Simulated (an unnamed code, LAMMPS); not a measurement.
# A ladder of settings on Mg2+ TFSI- in ethylene carbonate at 400 K (121 atoms), part 2 of 2

Aim: see how far forces, energy, pressure and gap of Mg2+ TFSI- in ethylene carbonate at 400 K (121 atoms) move when the settings change, and what each change costs. A setting counts as converged where the r.m.s. difference of forces stays under 1 % of the r.m.s. force.

unnamed code; Kohn-Sham DFT, PBE+D4, PAW (set soft_2), plane waves.

The cell: 2 N, 4 S, 35 O, 31 C, 12 F, 36 H and 1 Mg. The network of contacts between molecules at the start is that of the classical potential that made the cell. The density was typed from a rule of thumb and may lie off the real one at this temperature. Only the Γ point is sampled in the main run, in a cell whose shortest periodic width is 11 Å.

So far. Step 8 (Own harder PAW set (1050 eV)): Forces differ from the reference by 15 meV/Å r.m.s., 1.2 % of their size; the pressure by +0.041 GPa. It took 89 s and 15 cycles; the reference's time can't be set against it, since the two runs asked for unlike analyses. Step 9 (Cutoff 500 eV): Forces differ from the reference by 3.9 meV/Å r.m.s., 0.33 % of their size, within a tolerance of 1 %; the energy by -3.5 meV/atom.

## 11. The reference in detail (continued)

Valence density in the ab plane at fractional z = 0.521, with atoms of F and N and O and C and H within 0.2 Å of it. It is the smooth field of the valence electrons, not physical close to the nuclei.

Ten steps, logarithmic in the rise over the least value, from '_' (0.00 × 1e0 e/Å³) to '@' (8.22 × 1e0 e/Å³), each cell a mean:
```
::::..______________..::::..__________________..--====--::------
--::..______________________________________..--**%%%%**++++**++
--..________________________________________..==##@@@@##******++
::..________________________________________..--++####++++****++
::________..::::::::::..____________........__..::----::--++**==
..______..--==++++++++--..______..::==++==--..__________..------
______..::==********++--..______::==**####++--..____________..__
________::==++****++==::..______::==##%%##**==::::......________
________..::--++++==--::..______..--++******++====++++--..______
__________..--++++++==--..________..::==++++++**##%%%%**--..____
__________..==****++--::..________..::--==++++++##%%%%**--..____
....______..--++++==::..__________..--++++++==--==++++==::______
----::..____..::::....____________::==++++==::....::::..____..::
**++--::__________________________..::====--..______________::==
====--..____________....____....::..........________________..--
::::..____________..........==****==::________________________..
____________________......--**@@@@##==..________________________
________________________..--**%%@@##--..________________________
________________________....--==++--..______..::::..____________
____________________..::::::........______..::--==::..__________
__________________..--++++==::..________....::----::..__________
________________..--**%%%%**==::______..............____________
________________..--**%%%%##==::________________________________
......____________::==++**==::..______________..................
```
Columns run along a (11.3 Å), rows up along b (11.3 Å). Atoms in or near the plane, at fractional coordinates: F at (0.50, 0.29), N at (0.61, 0.69), O at (0.80, 0.57), O at (0.80, 0.89), C at (0.92, 0.88), C at (0.24, 0.71), H at (0.24, 0.52), H at (0.01, 0.42).

Electrostatic potential energy in the ab plane at fractional z = 0.521, with atoms of F and N and O and C and H within 0.2 Å of it. With pseudopotentials it is smooth inside the atoms' cores, unlike the true potential.

Ten even steps from '0' (-39 eV) to '9' (7 eV), each cell a mean:
```
99999999999999999999999988888888
89999999999999999999999951155337
89999999999999999999999830011004
89999999999999999999999973364126
99999998899999999999999999998746
99999863365899999987899999999878
99999730026899999830169999999999
99999851148999999810057899999999
99999987678999999974333577799999
99999986357899999997300330159999
99999984368999999998522430059999
99999973389999999998777887799999
78999998899999999997689999999998
04899999999999999999999999999996
67999999999999999999999999999998
99999999999999966899999999999999
99999999999999500299999999999999
99999999999999611499999999999999
99999999999999988999999989999999
99999999999999999999999768999999
99999999999778999999999878999999
99999999996104899999999999999999
99999999995003899999999999999999
99999999999668999999999999999999
```
Columns run along a (11.3 Å; values clipped at the 3rd and 97th percentile), rows up along b (11.3 Å). Atoms in or near the plane, at fractional coordinates: F at (0.50, 0.29), N at (0.61, 0.69), O at (0.80, 0.57), O at (0.80, 0.89), C at (0.92, 0.88), C at (0.24, 0.71), H at (0.24, 0.52), H at (0.01, 0.42).

Mean Löwdin charges: C +0.25, F -0.22, H +0.21, Mg +1.62, N -0.86, O -0.41 e (they miss 1.4 % of the electrons, so they add up to more than the cell's charge).

## 12. Structure statistics

Bonds and neighbours are counted at the geometry of the runs.

Density 1.57 g/cm³, 12.01 Å³ an atom.

g(r), total and by pair (bins of 0.2 Å):

```csv
r (Å),total,H-H,H-O,H-C,H-F,H-S,H-N
1.00,1.42,0.00,0.00,9.35,0.00,0.00,0.00
1.20,1.46,0.00,0.00,6.50,0.00,0.00,0.00
1.40,2.47,0.00,0.00,0.00,0.00,0.00,0.00
1.60,0.26,0.00,0.00,0.00,0.00,0.00,0.00
1.80,0.54,5.05,0.00,0.00,0.00,0.00,0.00
2.00,0.92,0.00,3.69,0.85,0.00,0.00,0.00
2.20,1.54,0.87,0.30,3.06,0.52,0.00,0.00
2.40,0.65,2.34,0.31,0.10,1.18,0.00,0.00
2.60,0.71,1.09,0.47,0.38,1.37,0.00,0.00
2.80,0.96,1.36,1.44,1.05,0.67,0.00,1.00
3.00,0.82,1.19,1.37,0.97,0.45,0.00,0.00
3.20,1.00,0.79,1.26,0.88,1.29,0.00,0.77
3.40,0.85,0.62,0.52,0.97,1.25,0.35,0.72
3.60,0.71,0.62,0.82,0.87,0.62,0.62,0.61
3.80,0.94,0.85,0.77,0.97,1.01,1.40,0.55
4.00,0.91,0.67,0.98,0.84,0.92,1.29,1.49
4.20,0.93,1.01,1.17,1.08,0.53,1.81,0.00
4.40,1.04,1.01,0.93,0.69,2.00,1.45,0.85
4.60,1.00,0.84,1.14,1.10,0.57,0.57,1.13
4.80,1.04,0.93,1.08,0.99,1.17,0.87,1.40
5.00,1.06,1.00,0.84,1.08,1.08,0.96,2.92
5.20,1.12,0.86,1.06,0.97,1.23,2.06,0.61
5.40,1.08,1.04,0.92,1.15,1.46,1.65,1.11
5.60,1.09,1.00,1.04,0.86,0.98,1.15,1.28
```

Local excerpt of 13 atoms (numbers count through the whole input) about O31, which bears the longest force; x, y, z are measured from there.

```csv
atom,x,y,z,distance (Å),Löwdin charge (e),Fx,Fy,Fz (eV/Å)
O31,0.00,0.00,0.00,0.00,-0.46,1.29,5.18,2.28
C32,0.18,1.12,0.57,1.26,0.71,-2.01,-1.49,-0.46
Mg121,-0.55,-1.75,-0.59,1.93,1.62,-0.75,-0.78,0.03
O36,1.34,1.70,0.97,2.37,-0.21,-0.71,-3.73,-2.34
O33,-0.92,2.00,0.95,2.40,-0.27,1.62,-2.94,-2.03
O71,1.00,-2.41,0.46,2.64,-0.46,1.80,-0.66,1.72
O61,0.66,-1.54,-2.11,2.69,-0.48,2.06,0.28,-2.47
O3,-1.80,-0.99,-2.02,2.88,-0.78,-0.80,0.67,-0.70
O11,-2.87,-0.17,0.16,2.88,-0.71,0.15,-0.01,0.83
F8,-1.78,1.93,-1.41,2.98,-0.21,-0.14,-1.10,-1.25
O51,-1.56,-2.39,1.03,3.04,-0.46,-0.05,-0.41,2.09
C34,-0.38,2.84,1.90,3.44,-0.07,-0.33,0.61,0.60
C35,1.08,2.88,1.61,3.47,-0.06,0.12,1.46,0.52
```

## 13. Summary of results

| Property | Result |
| --- | --- |
| free energy per atom | -365.1593 eV/atom |
| pressure | 2.197 GPa |
| r.m.s. force component | 1.189 eV/Å |
| gap (highest filled to lowest empty level) | 4.364 eV |
| wall time of the 7 DFT runs | 8 min |

**Reading.** Tightening the reference moves its forces by 0.33 % with a cutoff of 500 eV and 0.073 % with the k-mesh 2×2×2, within the tolerance. Of the other numerical variants, support functions medium (0.47 %) stays within 1 % of the reference. Among the changes of functional, dispersion, potentials or spin set against this reference, functional BLYP+D4 moves the forces most, by 158 meV/Å r.m.s. (13 %). At 121 atoms the run with support functions medium takes roughly 9.2 times the time of plane waves (whose run also made extra analyses, so the like-for-like ratio is larger), in 16 SCF cycles against 11. In energy the support functions at preset levels lie below plane waves at 420 eV. Their grid holds more waves than that cutoff, so part of the difference is likely the reference's own basis error.

Filled and empty levels are parted by 4.36 eV (at Γ alone); a semilocal functional tends to put such gaps too low. In a disordered cell it changes from sample to sample and from frame to frame.

**Limits.** The force components of 1.2 eV/Å r.m.s. reflect the temperature of the frame as well as the gap between the generating potential and DFT, above all in bond lengths inside molecules. The pressure of 2.2 GPa is that of one thermal frame, in which the classical model's bond lengths enter as well as the volume, without the kinetic term and with the strain of bonds inside molecules.

Measured cost of this study's runs, whether or not they are used above (MgH36C31S4N2O35F12, 121 atoms), on shared hosts:

| program | run | level | k-mesh | cutoff | hardware | wall time |
| --- | --- | --- | --- | --- | --- | --- |
| unnamed code | SCF and DOS | PBE+D4 | 1×1×1 | 420 eV | 4 threads of Intel Xeon Platinum 8375C at 2.90GHz (Ice Lake) | 21 s |
| unnamed code | SCF and DOS | PBE+D4 | 2×2×2 | 420 eV | 4 threads of Intel Xeon Platinum 8375C at 2.90GHz (Ice Lake) | 2 min |
| unnamed code | SCF and DOS | PBE+D4, medium-accuracy support functions | 1×1×1 | 631 eV | 4 threads of Intel Xeon Platinum 8375C at 2.90GHz (Ice Lake) | 3.2 min |
| unnamed code | SCF and DOS | BLYP+D4 | 1×1×1 | 420 eV | 4 threads of Intel Xeon Platinum 8375C at 2.90GHz (Ice Lake) | 24 s |
| unnamed code | SCF and DOS | RPBE+D4 | 1×1×1 | 420 eV | 4 threads of Intel Xeon Platinum 8375C at 2.90GHz (Ice Lake) | 16 s |
| unnamed code | SCF and DOS | PBE+D4 | 1×1×1 | 1050 eV | 4 threads of Intel Xeon Platinum 8375C at 2.90GHz (Ice Lake) | 89 s |
| unnamed code | SCF and DOS | PBE+D4 | 1×1×1 | 500 eV | 4 threads of Intel Xeon Platinum 8375C at 2.90GHz (Ice Lake) | 20 s |

[Logs are printed without paths, hosts, clocks, repeated set-up lines and the standing remarks that a program may print on its own settings, such as how far it seeks lower states.]

[Hosts, paths, dates, database ids (printed as entryN), source tags and the programs' standing remarks are cut or masked in the printed files.]
